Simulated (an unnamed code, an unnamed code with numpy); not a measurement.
# Carriers in BN

Wanted: the gap, valleys, effective masses and constant-relaxation-time transport of BN.

Main program and level: unnamed code; DFT r2SCAN, scalar-relativistic, plane waves, PAW; PAW set soft_1.

Most raw output is cut from this account.

## (1) Set-up

The structure is cubic, space group F-43m (No. 216). Conventional cell: a = 3.616 Å, b = 3.616 Å, c = 3.616 Å, α = 90.00°, β = 90.00°, γ = 90.00°. Nearest to B lie 4 N at 1.57 Å. Nearest to N lie 4 B at 1.57 Å. Farther neighbours and most contacts between anions are not listed.

## (2) A first look on a coarse mesh

A coarse mesh with broad smearing shows cheaply whether there is a gap and how far the cell is from rest. The later settings follow from it.

Contents of input.yaml:

```yaml
crystal:
  lattice:
    - [0.0, 1.808, 1.808]
    - [1.808, 0.0, 1.808]
    - [1.808, 1.808, 0.0]
  atoms:
    - { symbol: B, position: [0.0, 0.0, 0.0] }
    - { symbol: "N", position: [0.25, 0.25, 0.25] }
kpoints:
  mp_grid: { grid: [8, 8, 8] }
hamiltonian:
  xc: r2scan
  pseudopotentials: { kind: paw, paw: { folder: soft_1 } }
scf:
  occupations: { method: gaussian, width: 0.1 }
output:
  forces: true
  stress: true
  eigenvalues: true
basis:
  ecutwfc: 600.0
```

Command:

```
$ dft run input.yaml --threads 4 --pin off --max-ram 9216MiB --backend cpu --events-out ev --progress --plain --runs-dir out
```

The job ended after 1.2 s (4 threads of AMD EPYC (Zen 3), shared host; peak memory 0.34 GiB; 3.1 s of CPU time).

A gap read on the k-mesh alone can miss the band edges.

This step gave:

* free energy: -544.0106 eV
* pressure: -2.322 GPa
* energy per atom: -272.0053 eV
* volume per atom: 5.910 Å³/atom
* VBM k: 0, 0, 0
* CBM k: 0, -0.5, -0.5
* gap on the ground-state mesh: 4.987 eV
* direct gap on the ground-state mesh: 9.551 eV

The cell starts stretched (-2.3 GPa), and the mesh shows a gap of 4.99 eV.

## (3) Relaxation

Gaps and masses hang on the geometry, which is therefore relaxed at this level first.

input.yaml, the sections that differ from step 2:

```yaml
kpoints:
  mp_grid: { grid: [10, 10, 10] }
scf:
  occupations: { method: gaussian, width: 0.02 }
relax:
  adjacent_minimum: "off"
  f_tol: 0.005
  max_steps: 80
  cell: { stress_tol: 0.05 }
# crystal, hamiltonian, output, basis: as in step 2
```

Wall time 5.1 s (4 threads); peak memory 0.37 GiB; 15 s of CPU time.

Step by step:

```
step  energy less that of the first step (eV)  largest force component (eV/Å)  pressure (GPa)  volume (Å³)
   1                                   0.0000                          0.0000           -2.32        11.82
   2                                  -0.0004                          0.0000           -0.97        11.78
   3                                  -0.0006                          0.0000            0.01        11.75
  4*                                  -0.0005                          0.0000            0.01        11.75
```

Relaxation steps marked * repeat the geometry before them on a plane-wave basis chosen anew for their cell, so energy and pressure can jump there.

Forces are held to the 24 operations that the run works with; a distortion that breaks them can't arise in this run.

```
conventional cell, symmetrised  before  after  change
                         a (Å)   3.616  3.609  -0.2 %
                         b (Å)   3.616  3.609  -0.2 %
                         c (Å)   3.616  3.609  -0.2 %
              volume (Å³/atom)    5.91   5.87  -0.6 %
```

The relaxed structure:

```xyz
2
Lattice="0.0000 1.8044 1.8044 1.8044 0.0000 1.8044 1.8044 1.8044 0.0000" Properties=species:S:1:pos:R:3 pbc="T T T"
B     0.0000    0.0000    0.0000
N     0.9022    0.9022    0.9022
```

Numbers from this step:

| Quantity | Value |
| --- | --- |
| free energy | -544.0114 eV |
| pressure | 0.005062 GPa |
| energy per atom | -272.0057 eV |
| volume per atom | 5.875 Å³/atom |
| gap on the ground-state mesh | 4.994 eV |
| direct gap on the ground-state mesh | 9.581 eV |

The relaxation ends with a pressure of 0.01 GPa.

## (4) Tighter thresholds

The runs that follow take small differences, which need a base closer to rest than an ordinary relaxation gives.

input.yaml, the sections that differ from step 3:

```yaml
crystal:
  lattice:
    - [0.0, 1.804374681, 1.804374681]
    - [1.804374681, 0.0, 1.804374681]
    - [1.804374681, 1.804374681, 0.0]
  atoms:
    - { symbol: B, position: [0.0, 0.0, 0.0] }
    - { symbol: "N", position: [0.25, 0.25, 0.25] }
scf:
  occupations: { method: fixed }
relax:
  adjacent_minimum: "off"
  f_tol: 0.001
  max_steps: 60
  cell: { stress_tol: 0.01 }
# kpoints, hamiltonian, output, basis: as in step 3
```

The job ended after 3 s (4 threads; peak memory 0.37 GiB).

Little changed from the start: no atom moved by 0.005 Å and no cell edge by 0.1 %.

This step gave:

```
pressure : 0.005060 GPa
```

## (5) Band mesh and path

Transport needs the bands over the whole zone. They are solved at fixed density on 18×18×18 points, with empty bands.

input.yaml, the sections that differ from step 4:

```yaml
kpoints:
  mp_grid: { grid: [10, 10, 10] }
  band_path:
    path:
      - [[0.0, 0.0, 0.0], [-0.5, -0.5, 0.0], [-0.375, -0.375, 0.25]]
      - [[-0.375, 0.0, 0.375], [0.0, 0.0, 0.0], [0.0, 0.0, 0.5], [-0.5, -0.25, 0.25], [-0.5, -0.5, 0.0]]
    npoints: 8
scf:
  occupations: { method: gaussian, width: 0.01 }
  n_extra_bands: 8
output:
  eigenvalues: true
  boltztrap: { nscf_kmesh: [18, 18, 18] }
checkpoint:
  read: start.run
  write: ck
  compress: false
  write_wavefunctions: false
  write_every: 100000
# crystal, hamiltonian, basis: as in step 4
# relax: removed
```

Elapsed: 3.4 s, on 4 threads; peak memory 0.33 GiB.

Electronic bands along the path, in eV, zero at the Fermi level of the run; v1 is the highest filled band, c1 the lowest empty one:

```
    point      v3      v2     v1    c1
        Γ   -2.50   -2.50  -2.50  7.08
  halfway   -6.72   -5.63  -5.63  4.95
        X  -11.85   -7.62  -7.62  2.50
  halfway  -11.63   -8.70  -7.39  3.48
        U  -11.03  -10.43  -6.75  5.03
jump to K  -11.03  -10.43  -6.75  5.03
  halfway   -8.52   -6.58  -3.66  8.96
        Γ   -2.50   -2.50  -2.50  7.08
  halfway   -8.23   -3.67  -3.67  7.88
        L  -13.62   -4.52  -4.52  8.34
  halfway  -12.59   -7.55  -6.08  7.86
        W  -10.49   -9.74  -9.21  7.87
  halfway  -11.41   -8.47  -8.46  4.63
        X  -11.85   -7.62  -7.62  2.50
```

The path shows an indirect gap of 4.99 eV (valence top at Γ, conduction bottom at X). The least direct gap is 9.58 eV.

## (6) Curvature at the band edges

The curvature is taken from levels at small steps around each extremum, in 13 directions and at two step lengths.

input.yaml, the sections that differ from step 5:

```yaml
kpoints:
  mp_grid: { grid: [10, 10, 10] }
output:
  eigenvalues: true
  eigenstates:
    kpoints:
      - [0.0, -0.5, -0.5]
      - [0.0, -0.497702599, -0.497702599]
      - [0.002297401, -0.5, -0.497702599]
      - [0.002297401, -0.497702599, -0.5]
      - [0.001624508, -0.498375492, -0.496750984]
      - [-0.001624508, -0.498375492, -0.5]
      - [0.001624508, -0.496750984, -0.498375492]
      - [-0.001624508, -0.5, -0.498375492]
      [... 98 more points cut here ...]
# crystal, hamiltonian, scf, basis, checkpoint: as in step 5
```

Elapsed: 2.6 s, on 4 threads; peak memory 0.33 GiB.

Numbers from this step:

```
gap                             : 4.995 eV
least direct gap at the extrema : 9.581 eV
```

Principal masses from central differences at 0.008 and 0.03 1/Å; none where several bands meet, where no mass tensor could be fitted or where the gap at the point is too small for a parabola. Band extrema:

```csv
band,point,k1,k2,k3,valleys in the zone,degeneracy,E - E_VBM (eV),direct gap there (eV),m1 (m_e),m2 (m_e),m3 (m_e),DOS mass of one valley (m_e),conductivity mass (m_e),non-parabolicity (1/eV)
conduction,X,0,-0.5,-0.5,3,1,4.995,10.11,0.291,0.291,0.871,0.42,0.375,-
valence,Γ,0,0,0,1,3,0,9.581,-,-,-,-,-,-
```

Cartesian directions of the cell. Directional masses, by row:

```
      band  point  branch from the edge  offset from the edge (eV)  m along 100 (m_e)  m along 010 (m_e)  m along 001 (m_e)  m along 110 (m_e)  m along 101 (m_e)  m along 011 (m_e)  m along 111 (m_e)
conduction      X                     1                          0              0.871              0.291              0.291              0.437              0.437              0.292              0.375
   valence      Γ                     1                          0              0.504              0.504              0.504               3.72               3.72               3.72               1.21
   valence      Γ                     2                          0              0.504              0.504              0.504              0.511              0.511              0.511               1.21
   valence      Γ                     3                          0              0.445              0.445              0.445              0.258              0.258              0.258              0.219
```

Band alignment, in eV, zero at the valence-band maximum:

|  | energy (eV) |
| --- | --- |
| conduction X | 4.99 |
| valence Γ | 0.00 |
| valence Γ | 0.00 |
| valence Γ | 0.00 |

The refined gap is 4.995 eV, within a few meV of the value on the ground-state mesh. The valence top is threefold here, which spin–orbit coupling would split.

## (7) Transport from the interpolated bands

Boltzmann transport with one relaxation time: doping only moves the chemical potential, and τ drops out of the Seebeck and Hall coefficients.

This step: DFT r2SCAN, scalar-relativistic, plane waves, PAW; PAW set soft_1 (unnamed code with numpy post-processing).

Numbers from this step:

* hole density-of-states mass at 300 K: 1.6 m_e, all valleys
* electron density-of-states mass at 300 K: 0.863 m_e, all valleys; rough where light
* gap used: 4.995 eV

Rigid bands, constant relaxation time; rows that the mesh does not resolve are left out; x, y and z agree. Transport, by row, the first 40 of 46 rows:

| T (K) | doping (cm^-3, + holes) | mu - E_VBM (eV) | S x (uV/K) | sigma/tau x (1/(Ω m s)) | kappa_e/tau x (W/(m K s)) | S² sigma/tau x (W/(m K² s)) | R_H, B along z (cm³/C) | Lorenz number (1e-8 V²/K²) | conductivity mass (m_e) | minority/majority carriers | mean S with tau ~ 1/DOS (uV/K) |
| --- | --- | --- | --- | --- | --- | --- | --- | --- | --- | --- | --- |
| 300 | -1.00e21 | 5.394 | -27.8 | 6.88e19 | 4.94e14 | 5.32e10 | -0.00574 | 2.39 | 0.41 | 1.30e-92 | -17.3 |
| 300 | -3.00e20 | 5.175 | -58.2 | 2.15e19 | 1.48e14 | 7.28e10 | -0.0192 | 2.3 | 0.393 | 2.00e-88 | -42.5 |
| 300 | -3.00e19 | 5.018 | -193.8 | 2.20e18 | 1.30e13 | 8.26e10 | -0.192 | 1.98 | 0.384 | 8.60e-85 | -147.4 |
| 300 | -1.00e19 | 4.981 | -280.8 | 7.36e17 | 4.23e12 | 5.80e10 | -0.578 | 1.91 | 0.383 | 1.10e-83 | -230.3 |
| 300 | -3.00e18 | 4.947 | -381.7 | 2.21e17 | 1.25e12 | 3.22e10 | -1.93 | 1.89 | 0.382 | 1.30e-82 | -329.6 |
| 300 | -1.00e18 | 4.917 | -475.5 | 7.37e16 | 4.16e11 | 1.67e10 | -5.78 | 1.88 | 0.382 | 1.30e-81 | -423 |
| 300 | -1.00e17 | 4.857 | -673.6 | 7.38e15 | 4.15e10 | 3.35e9 | -57.8 | 1.88 | 0.382 | 1.30e-79 | -620.8 |
| 300 | 1.00e17 | 0.1611 | 776.8 | 4.49e15 | 3.20e10 | 2.71e9 | 60.8 | 2.38 | 0.628 | 1.30e-79 | 691.2 |
| 300 | 1.00e18 | 0.1014 | 578.6 | 4.49e16 | 3.21e11 | 1.50e10 | 6.08 | 2.38 | 0.627 | 1.30e-81 | 492.9 |
| 300 | 3.00e18 | 0.0727 | 484.4 | 1.35e17 | 9.63e11 | 3.17e10 | 2.02 | 2.38 | 0.626 | 1.40e-82 | 398.4 |
| 300 | 1.00e19 | 0.0403 | 382.3 | 4.52e17 | 3.23e12 | 6.61e10 | 0.603 | 2.38 | 0.623 | 1.20e-83 | 295.5 |
| 300 | 3.00e19 | 0.0084 | 292.7 | 1.37e18 | 9.80e12 | 1.17e11 | 0.197 | 2.38 | 0.617 | 1.20e-84 | 203.7 |
| 300 | 3.00e20 | -0.0817 | 140.4 | 1.39e19 | 8.77e13 | 2.75e11 | 0.0175 | 2.1 | 0.607 | 3.50e-87 | 77.1 |
| 300 | 1.00e21 | -0.1667 | 67.3 | 4.56e19 | 2.92e14 | 2.06e11 | 0.00481 | 2.13 | 0.618 | 4.00e-89 | 55.6 |
| 600 | -1.00e21 | 5.388 | -52.9 | 6.84e19 | 9.50e14 | 1.91e11 | -0.00574 | 2.32 | 0.412 | 9.80e-47 | -33.2 |
| 600 | -3.00e20 | 5.164 | -108.6 | 2.14e19 | 2.71e14 | 2.52e11 | -0.0192 | 2.12 | 0.396 | 2.50e-44 | -78.3 |
| 600 | -1.00e20 | 5.052 | -182.6 | 7.21e18 | 8.50e13 | 2.41e11 | -0.0575 | 1.96 | 0.391 | 6.60e-43 | -141.4 |
| 600 | -3.00e19 | 4.969 | -277.7 | 2.18e18 | 2.47e13 | 1.68e11 | -0.192 | 1.89 | 0.389 | 1.10e-41 | -230.1 |
| 600 | -1.00e19 | 4.906 | -369.7 | 7.26e17 | 8.13e12 | 9.92e10 | -0.576 | 1.87 | 0.388 | 1.10e-40 | -319.9 |
| 600 | -3.00e18 | 4.842 | -472.5 | 2.18e17 | 2.43e12 | 4.87e10 | -1.92 | 1.86 | 0.388 | 1.30e-39 | -421.9 |
| 600 | -1.00e18 | 4.785 | -566.9 | 7.27e16 | 8.09e11 | 2.34e10 | -5.76 | 1.85 | 0.388 | 1.20e-38 | -516.1 |
| 600 | -1.00e17 | 4.665 | -765.2 | 7.27e15 | 8.08e10 | 4.26e9 | -57.6 | 1.85 | 0.388 | 1.20e-36 | -714.3 |
| 600 | 1.00e17 | 0.3872 | 886.8 | 4.57e15 | 5.11e10 | 3.59e9 | 52.9 | 1.87 | 0.617 | 1.20e-36 | 807.8 |
| 600 | 1.00e18 | 0.268 | 688.4 | 4.57e16 | 5.11e11 | 2.16e10 | 5.28 | 1.87 | 0.617 | 1.20e-38 | 609.5 |
| 600 | 3.00e18 | 0.2111 | 593.8 | 1.37e17 | 1.53e12 | 4.83e10 | 1.76 | 1.87 | 0.617 | 1.30e-39 | 515.1 |
| 600 | 1.00e19 | 0.1482 | 490.4 | 4.57e17 | 5.11e12 | 1.10e11 | 0.527 | 1.86 | 0.617 | 1.10e-40 | 412.3 |
| 600 | 3.00e19 | 0.0898 | 396.8 | 1.37e18 | 1.53e13 | 2.16e11 | 0.175 | 1.86 | 0.617 | 1.20e-41 | 320.4 |
| 600 | 1.00e20 | 0.0222 | 296.3 | 4.57e18 | 5.05e13 | 4.01e11 | 0.0518 | 1.84 | 0.617 | 1.00e-42 | 226 |
| 600 | 3.00e20 | -0.0487 | 208.4 | 1.37e19 | 1.50e14 | 5.94e11 | 0.0168 | 1.82 | 0.618 | 8.50e-44 | 154.9 |
| 600 | 1.00e21 | -0.1561 | 118.3 | 4.47e19 | 5.20e14 | 6.26e11 | 0.00481 | 1.94 | 0.63 | 3.20e-45 | 93.2 |
| 900 | -1.00e21 | 5.38 | -77.7 | 6.79e19 | 1.35e15 | 4.10e11 | -0.00574 | 2.22 | 0.415 | 2.80e-31 | -49.8 |
| 900 | -3.00e20 | 5.143 | -147.8 | 2.12e19 | 3.83e14 | 4.62e11 | -0.0192 | 2.01 | 0.4 | 1.90e-29 | -110.8 |
| 900 | -1.00e20 | 5.012 | -230 | 7.13e18 | 1.22e14 | 3.77e11 | -0.0575 | 1.91 | 0.395 | 3.20e-28 | -186.2 |
| 900 | -3.00e19 | 4.902 | -328.9 | 2.15e18 | 3.60e13 | 2.32e11 | -0.192 | 1.86 | 0.394 | 4.40e-27 | -281.5 |
| 900 | -1.00e19 | 4.812 | -422.1 | 7.17e17 | 1.19e13 | 1.28e11 | -0.575 | 1.85 | 0.393 | 4.20e-26 | -373.5 |
| 900 | -3.00e18 | 4.717 | -525.3 | 2.15e17 | 3.57e12 | 5.94e10 | -1.92 | 1.84 | 0.393 | 4.70e-25 | -476.4 |
| 900 | -1.00e18 | 4.631 | -619.8 | 7.17e16 | 1.19e12 | 2.76e10 | -5.75 | 1.84 | 0.393 | 4.30e-24 | -570.8 |
| 900 | -1.00e17 | 4.452 | -818.2 | 7.17e15 | 1.19e11 | 4.80e9 | -57.5 | 1.84 | 0.393 | 4.30e-22 | -769.1 |
| 900 | 1.00e17 | 0.6367 | 937 | 4.48e15 | 6.93e10 | 3.94e9 | 50.3 | 1.72 | 0.628 | 4.30e-22 | 877.4 |
| 900 | 1.00e18 | 0.4581 | 738.6 | 4.48e16 | 6.93e11 | 2.45e10 | 5.03 | 1.72 | 0.628 | 4.30e-24 | 679.1 |

Mean of the diagonal. The Seebeck coefficient by p-type doping:

```csv
p-type doping (cm^-3),300 K (μV/K),600 K (μV/K),900 K (μV/K)
1.0e17,777,887,937
1.0e18,579,688,739
3.0e18,484,594,644
1.0e19,382,490,540
3.0e19,293,397,446
1.0e20,-,296,343
3.0e20,140,208,252
1.0e21,67.3,118,156
```

Density of states against energy, zero at the valence-band maximum; read off at these points:

```csv
energy (eV),density of states (states/eV/cell)
-1.4,0.39
-1.2,0.346
-1.0,0.306
-0.8,0.246
-0.6,0.219
-0.4,0.164
-0.2,0.124
0.0,0.0085
0.2,0
0.4,0
0.6,0
0.8,0
1.0,0
1.2,0
1.4,0
1.6,0
1.8,0
2.0,0
2.2,0
2.4,0
2.6,0
2.8,0
3.0,0
3.2,0
3.4,0
3.6,0
3.8,0
4.0,0
4.2,0
4.4,0
4.6,0
4.8,0
5.0,0.0055
5.2,0.0330
5.4,0.0475
5.6,0.0585
5.8,0.0720
6.0,0.0820
6.2,0.0985
6.4,0.116
```

Settings: bands on 18×18×18 points, 1247 star functions (5 a point), sums on 108×108×108; no shift of the gap.

The thermal density-of-states mass of electrons, 0.86 mₑ, agrees with 0.87 mₑ from the curvature and the valley count.

## (8) Summary of results

* gap: 4.995 eV, indirect
* valence-band maximum: Γ
* conduction-band minimum: X
* electron masses (mₑ): 0.291, 0.291, 0.871
* electron valleys: 3
* hole masses along [100], from the top branch down (mₑ): 0.504, 0.504, 0.445
* hole masses along [111], from the top branch down (mₑ): 1.21, 1.21, 0.219
* Seebeck coefficient at 300 K, n-type 1e19 cm⁻³ (x, y, z): -281, -281, -281 µV/K
* Seebeck coefficient at 300 K, p-type 1e19 cm⁻³ (x, y, z): 382, 382, 382 µV/K

What this shows: BN has an indirect gap of 4.99 eV at this level, from Γ to X, with conductivity masses of 0.38 mₑ (from the curvature) for electrons and 0.63 mₑ (thermal average) for holes. The conduction valley is anisotropic: its heaviest mass is 3.0 times its lightest. The valence top is 3-fold degenerate, so holes have several branches whose masses depend on direction. Between 1e17 and 1e18 cm⁻³ the Seebeck coefficient of holes falls by 198 µV/K, the (k/e) ln 10 = 198 µV/K a decade of a non-degenerate gas. At 300 K and 1e18 cm⁻³ the holes give a Lorenz number of 2.38e-8 V²/K², against 1.86e-8 for one parabolic band: non-parabolic or further bands raise it, and so does an edge that the interpolation resolves poorly, so the value is rough. Semilocal functionals usually give gaps that are too small, and light masses that are too light along with them. Without spin–orbit coupling the valence top is threefold; the coupling would split off one band and change the heavy-hole masses. The PAW files were made for PBE, whichever functional acts on the valence electrons.

[Launcher and loader lines and one remark on files are left out of these logs.]

[Logs are printed without paths, hosts, clocks, repeated set-up lines and the standing remarks that a program may print on its own settings, such as how far it seeks lower states.]

[Hosts, paths, dates, database ids (printed as entryN), source tags and the programs' standing remarks are cut or masked in the printed files.]
